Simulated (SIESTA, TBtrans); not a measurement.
# Green-function transport: 1,3-benzenedithiolate between adatoms on two Au(111) faces, 3 x 3 cell, part 3 of 3

A study of how the conductance of 1,3-benzenedithiolate between adatoms on two Au(111) faces, 3 x 3 cell changes with the level of theory. The current runs along the third cell vector; the first and last atoms are layers of the leads.

SIESTA 5.4.2 and TBtrans 5.4.2; PBE, numerical atomic orbitals (DZP), PseudoDojo norm-conserving files converted to PSML; other levels are named step by step (the session's first sound run).

So far, conductance (G₀): step 4 (transmission at zero bias, case PBE, DZP) 0.0627. Also open channels of the lead: step 4 7.68.

**5. The junction at zero bias, case basis SZP**

This step: PBE, numerical atomic orbitals (SZP), PseudoDojo norm-conserving files converted to PSML; periodic run of the junction (SIESTA 5.4.2).

Changed here: basis SZP. A smaller basis is cheaper as a rule and a larger one more complete; the conductance shows what that is worth. The electrode was run again at this level first.

DEV.fdf

```
SystemLabel DEV
NumberOfAtoms 86
NumberOfSpecies 4
%block ChemicalSpeciesLabel
  1 79 Au
  2 16 S
  3 1 H
  4 6 C
%endblock ChemicalSpeciesLabel
LatticeConstant 1.0 Ang
%block LatticeVectors
  8.845906 0.000000 0.000000
  4.422953 7.660779 0.000000
  0.000000 0.000000 28.465832
%endblock LatticeVectors
AtomicCoordinatesFormat Ang
%block AtomicCoordinatesAndAtomicSpecies
  0.000000 0.000000 1.203775 1
  1.474318 2.553593 1.203775 1
  2.948635 5.107186 1.203775 1
  2.948635 0.000000 1.203775 1
  4.422953 2.553593 1.203775 1
  5.897271 5.107186 1.203775 1
  5.897271 0.000000 1.203775 1
  7.371588 2.553593 1.203775 1
  8.845906 5.107186 1.203775 1
  1.474318 0.851198 3.611326 1
  2.948635 3.404791 3.611326 1
  4.422953 5.958384 3.611326 1
  4.422953 0.851198 3.611326 1
  5.897271 3.404791 3.611326 1
  7.371588 5.958384 3.611326 1
  7.371588 0.851198 3.611326 1
  8.845906 3.404791 3.611326 1
  10.320223 5.958384 3.611326 1
  2.948635 1.702395 6.018877 1
  4.422953 4.255988 6.018877 1
  5.897271 6.809581 6.018877 1
  5.897271 1.702395 6.018877 1
  7.371588 4.255988 6.018877 1
  8.845906 6.809581 6.018877 1
  8.845906 1.702395 6.018877 1
  10.320223 4.255988 6.018877 1
  11.794541 6.809581 6.018877 1
  4.422953 2.553593 8.185672 1
  5.211408 4.586475 9.062039 2
  7.660059 5.999781 9.681897 3
  5.975476 5.012446 10.612290 4
  7.182108 5.716711 10.617197 4
  4.420150 4.139274 11.825356 3
  5.370017 4.667597 11.825362 4
  7.785250 6.067704 11.825378 4
  8.723013 6.617673 11.825384 3
  7.182088 5.716719 13.033550 4
  5.975457 5.012454 13.038442 4
  7.660023 5.999794 13.968857 3
  5.211364 4.586489 14.588683 2
  4.422953 2.553593 15.465059 1
  1.474318 0.851198 17.631854 1
  2.948635 3.404791 17.631854 1
  4.422953 5.958384 17.631854 1
  4.422953 0.851198 17.631854 1
  5.897271 3.404791 17.631854 1
  7.371588 5.958384 17.631854 1
  7.371588 0.851198 17.631854 1
  8.845906 3.404791 17.631854 1
  10.320223 5.958384 17.631854 1
  2.948635 1.702395 20.039405 1
  4.422953 4.255988 20.039405 1
  5.897271 6.809581 20.039405 1
  5.897271 1.702395 20.039405 1
  7.371588 4.255988 20.039405 1
  8.845906 6.809581 20.039405 1
  8.845906 1.702395 20.039405 1
  10.320223 4.255988 20.039405 1
  11.794541 6.809581 20.039405 1
  0.000000 0.000000 22.446955 1
  1.474318 2.553593 22.446955 1
  2.948635 5.107186 22.446955 1
  2.948635 0.000000 22.446955 1
  4.422953 2.553593 22.446955 1
  5.897271 5.107186 22.446955 1
  5.897271 0.000000 22.446955 1
  7.371588 2.553593 22.446955 1
  8.845906 5.107186 22.446955 1
  1.474318 0.851198 24.854506 1
  2.948635 3.404791 24.854506 1
  4.422953 5.958384 24.854506 1
  4.422953 0.851198 24.854506 1
  5.897271 3.404791 24.854506 1
  7.371588 5.958384 24.854506 1
  7.371588 0.851198 24.854506 1
  8.845906 3.404791 24.854506 1
  10.320223 5.958384 24.854506 1
  2.948635 1.702395 27.262057 1
  4.422953 4.255988 27.262057 1
  5.897271 6.809581 27.262057 1
  5.897271 1.702395 27.262057 1
  7.371588 4.255988 27.262057 1
  8.845906 6.809581 27.262057 1
  8.845906 1.702395 27.262057 1
  10.320223 4.255988 27.262057 1
  11.794541 6.809581 27.262057 1
%endblock AtomicCoordinatesAndAtomicSpecies
XC.Functional GGA
XC.Authors PBE
PAO.BasisSize SZP
PAO.EnergyShift 0.01 Ry
PAO.SplitNorm 0.15
Mesh.Cutoff 300 Ry
ElectronicTemperature 300 K
Spin non-polarized
MaxSCFIterations 200
SCF.MustConverge true
SCF.DM.Tolerance 0.0001
SCF.H.Tolerance 0.001 eV
SCF.Mixer.Method Pulay
SCF.Mixer.Weight 0.05
SCF.Mixer.History 10
WriteMullikenPop 1
%block kgrid.MonkhorstPack
  4 0 0 0.0
  0 4 0 0.0
  0 0 2 0.0
%endblock kgrid.MonkhorstPack
%block TS.Elecs
  Left
  Right
%endblock TS.Elecs
%block TS.Elec.Left
  HS ELEC.TSHS
  chemical-potential Left
  semi-inf-direction -A3
  electrode-position 1
  bulk false
  Eta 0.0001 eV
  Out-of-core true
  tbt.Out-of-core false
%endblock TS.Elec.Left
%block TS.Elec.Right
  HS ELEC.TSHS
  chemical-potential Right
  semi-inf-direction +A3
  electrode-position end -1
  bulk false
  Eta 0.0001 eV
  Out-of-core true
  tbt.Out-of-core false
%endblock TS.Elec.Right
%block TS.ChemPots
  Left
  Right
%endblock TS.ChemPots
%block TS.ChemPot.Left
  mu V/2
  contour.eq
    begin
      C-Left
      T-Left
    end
%endblock TS.ChemPot.Left
%block TS.Contour.C-Left
  part circle
  from -130.0 eV + V/2 to -10 kT + V/2
  points 40
  method g-legendre
%endblock TS.Contour.C-Left
%block TS.Contour.T-Left
  part tail
  from prev to inf
  points 10
  method g-fermi
%endblock TS.Contour.T-Left
%block TS.ChemPot.Right
  mu -V/2
  contour.eq
    begin
      C-Right
      T-Right
    end
%endblock TS.ChemPot.Right
%block TS.Contour.C-Right
  part circle
  from -130.0 eV - V/2 to -10 kT - V/2
  points 40
  method g-legendre
%endblock TS.Contour.C-Right
%block TS.Contour.T-Right
  part tail
  from prev to inf
  points 10
  method g-fermi
%endblock TS.Contour.T-Right
TS.Elecs.Neglect.Principal true
TS.Contours.Eq.Pole 2.5 eV
%block TS.Contours.nEq
  neq
%endblock TS.Contours.nEq
%block TS.Contour.nEq.neq
  part line
  from -|V|/2 - 5 kT to |V|/2 + 5 kT
  delta 0.02 eV
  method mid-rule
%endblock TS.Contour.nEq.neq
SaveElectrostaticPotential true
DM.UseSaveDM true
SolutionMethod diagon
TS.HS.Save true
```

Run with:

```bash
$ OMP_NUM_THREADS=1 mpirun -n 4 siesta DEV.fdf > szp.scf0.out
```

What it wrote:

```text
[...]
initatomlists: Number of atoms, orbitals, and projectors:     86  1050  1954
siesta: k-grid: Number of k-points = 23
Attempting to read DM from file... Failed...
InitMesh: MESH = 80 x 80 x 300 = 1920000
[...]
iscf     Eharris(eV)        E_KS(eV)     FreeEng(eV)     dDmax    Ef(eV) dHmax(eV)
[...]
scf:   21  -299916.410188  -299916.410258  -299916.478797  0.000467 -2.549333  0.019703
   scf:   22  -299916.410299  -299916.410292  -299916.478825  0.000359 -2.549127  0.002527
   scf:   23  -299916.410294  -299916.410293  -299916.478826  0.000062 -2.549414  0.001636
   scf:   24  -299916.410295  -299916.410294  -299916.478828  0.000073 -2.549558  0.000864
[...]
SCF Convergence by DM+H criterion
max |DM_out - DM_in|         :     0.0000726439
max |H_out - H_in|      (eV) :     0.0008642067
SCF cycle converged after 24 iterations
siesta:         Total = -299916.410294
siesta:         Fermi =      -2.549558
dhscf: Vacuum level (max, mean) =    2.960295    2.313280 eV
Job completed
```

Run time: 15 min. Hardware: 4 MPI ranks of Arm Neoverse V1, shared host; peak memory 1.4 GiB.

This step gave:

```
free energy  : -299916.4788 eV
Fermi energy : -2.550 eV
orbitals     : 1050
```

The largest force on an atom between the electrode layers is 2.4 eV/Å, so this geometry lies well off its minimum at this level.

**6. Transmission at zero bias, case basis SZP**

This step: PBE, numerical atomic orbitals (SZP), PseudoDojo norm-conserving files converted to PSML; Hamiltonian of the periodic cell between leads' self-energies (TBtrans 5.4.2).

TBT.fdf

```
TS.Voltage 0 eV
TBT.HS DEV.TSHS
%block TBT.k
  4 0 0 0.0
  0 4 0 0.0
  0 0 1 0.0
%endblock TBT.k
%block TBT.Contour.line
  from -1.02 eV to 1.02 eV
  delta 0.04 eV
  method mid-rule
%endblock TBT.Contour.line
TBT.T.Bulk true
TBT.DOS.Gf true
TBT.T.Eig 3
TBT.Elecs.Eta 0.0001 eV
%include DEV.fdf
```

Run with:

```bash
$ OMP_NUM_THREADS=1 mpirun -n 4 tbtrans TBT.fdf > szp.tbt0.out
```

What it wrote:

```text
[set-up: chosen lines alone; mixer, timer, moment and ruler lines and repeats of a warning are left out throughout]
                           *  WELCOME TO TBtrans  *
reinit: Reading from file TBT.fdf
reinit: System Label: DEV
tbt: Number of transport k-points = 10
tbt: Electronic temperature (reference)             =  300.0000 K
tbt: No applied bias
tbt:           >> Electrodes <<
tbt: >> Left
tbt:   Chemical shift                               =    0.000000 eV
tbt:   Electronic temperature                       =  300.000000 K
[...]
tbt:   Electronic temperature                       =  300.000000 K
tbt:   Electrode self-energy imaginary Eta          =  0.1000E-03 eV
ts:              >> TBtrans contour <<
 Left principal cell is perfect!
 Right principal cell is perfect!
Region (32): [A]-device
  [ 28 -- 59 ]
  [ 1 -- 27 ]
  [ 28 -- 36 ]
  [ 60 -- 86 ]
  [ 42 -- 59 ]
Region (3): [TRI] device region
tbt: [memory] sum of electrode and sparse: 28.433 MB
tbt: Estimated file size of DEV.TBT.nc: 2.066 MB
[...]
Currents (ensure entire Fermi function window):
Left -> Right, V [V] / I [A]:  0.00000     V /  0.00000     A
Left -> Right, V [V] / P [W]:  0.00000     V /  0.00000     W
```

It took 10 min on 4 MPI ranks; peak memory 0.4 GiB.

Numbers from this step:

```
transmission at the Fermi level : 0.01473
conductance                     : 0.01567 G₀
thermopower                     : 45.00 μV/K
```

One spin. Table of transmission by energy, zero at the Fermi level:

```tsv
energy (eV)	transmission
-1.000	0.466
-0.960	0.383
-0.880	0.220
-0.840	0.171
-0.800	0.145
-0.720	0.177
-0.680	0.255
-0.640	0.379
-0.560	0.601
-0.520	0.616
-0.440	0.407
-0.400	0.273
-0.360	0.175
-0.280	0.0793
-0.240	0.0602
-0.200	0.0497
-0.120	0.0330
-0.080	0.0251
-0.040	0.0190
0.000	0.0147
0.040	0.0118
0.080	0.00980
0.120	0.00825
0.200	0.00708
0.240	0.00849
0.280	0.0113
0.360	0.0155
0.400	0.0139
0.440	0.0114
0.520	0.00783
0.560	0.00680
0.640	0.00557
0.680	0.00519
0.720	0.00491
0.800	0.00455
0.840	0.00444
0.880	0.00436
0.960	0.00427
1.000	0.00426
```

The conductance is 0.0157 G0, 0.25 times that of the case PBE, DZP. The largest eigenchannels at the Fermi level pass 0.014 and 4.6e-4 (means over the transverse mesh). The thermopower is positive, since T(E) falls through the Fermi level. By hand: Mott's formula S = −(π²k²T/3e) d ln T/dE has the factor 7.33 µV/K × eV at 300 K; T(−0.05 eV) = 0.02049 and T(+0.05 eV) = 0.01133 give a slope of -5.92 per eV and S ≈ 43.4 µV/K, against 45.0 from the full integral.

**7. The ladder of levels**

This step: transmission of one junction over levels of basis, functional and code, with cost (SIESTA post-processed).

The levels are set side by side. They share one geometry, unless a row names other leads, so they differ by the settings that each row names.

Times from shared hosts. Ladder, by row:

```tsv
level	program	T at E_F, sum over listed spins	conductance (G0)	r.m.s. of T(E) from the first row	core-minutes, all zero-bias steps
PBE, DZP	TBtrans	0.0578	0.06271	0	299.3
basis SZP	TBtrans	0.01473	0.01567	0.168	105.2
```

1e-10 stands for smaller values and for energies where a level's lead has no channel. Transmission against energy, zero at the Fermi level:

```tsv
energy (eV)	PBE, DZP	basis SZP
-1.000	0.560	0.466
-0.920	0.359	0.292
-0.880	0.270	0.220
-0.800	0.161	0.145
-0.720	0.137	0.177
-0.640	0.231	0.379
-0.600	0.348	0.513
-0.520	0.661	0.616
-0.440	0.796	0.407
-0.360	0.729	0.175
-0.320	0.607	0.114
-0.240	0.346	0.0602
-0.160	0.197	0.0416
-0.120	0.150	0.0330
-0.040	0.0797	0.0190
0.000	0.0578	0.0147
0.040	0.0431	0.0118
0.120	0.0266	0.00825
0.160	0.0217	0.00662
0.240	0.0165	0.00849
0.320	0.0299	0.0145
0.360	0.0338	0.0155
0.440	0.0200	0.0114
0.520	0.0114	0.00783
0.600	0.00807	0.00608
0.640	0.00716	0.00557
0.720	0.00600	0.00491
0.800	0.00532	0.00455
0.880	0.00489	0.00436
0.920	0.00474	0.00430
1.000	0.00453	0.00426
```

**8. Summary of results**

```
conductance, PBE, DZP  : 0.0627 G₀
conductance, basis SZP : 0.0157 G₀
```

**Reading.** The conductance is 0.0627 G0 by PBE, DZP and spans 0.0157 (basis SZP) to 0.0627 G0 (PBE, DZP) over the 2 levels of the ladder counted here; side tests aren't counted. So the choice decides the result. Among rungs that give a conductance the cost spans 105 to 299 core-minutes on shared hosts, where costs within about 30 % count as alike and the number of cycles enters too; no other level comes within 10 % of the conductance by PBE, DZP. The geometry stands as built, unrelaxed; at zero bias the first case bears forces up to 1.5 eV/Å on atoms away from the electrode layers. Semilocal functionals misplace molecular levels, as a rule towards the Fermi level. The lower face lies in the electrode layer itself, so the junction's own Hamiltonian is kept there and the leads enter by their self-energies alone. The transverse mesh and the energy step were not refined, so the conductance is not shown to be converged. Spin-orbit coupling is left out. Of the session's 7 records, 1 is not shown: repeated electrode runs and relaxations, cycles of the same form as earlier ones, some side tests of settings, or summaries that rest on unsound runs.

[Logs are printed without paths, hosts, clocks, repeated set-up lines and the standing remarks that a program may print on its own settings, such as how far it seeks lower states.]

[Hosts, paths, dates, database ids (printed as entryN), source tags and the programs' standing remarks are cut or masked in the printed files.]

[The hand estimate by Mott's formula is printed only where it lies within 25 % of the full integral.]
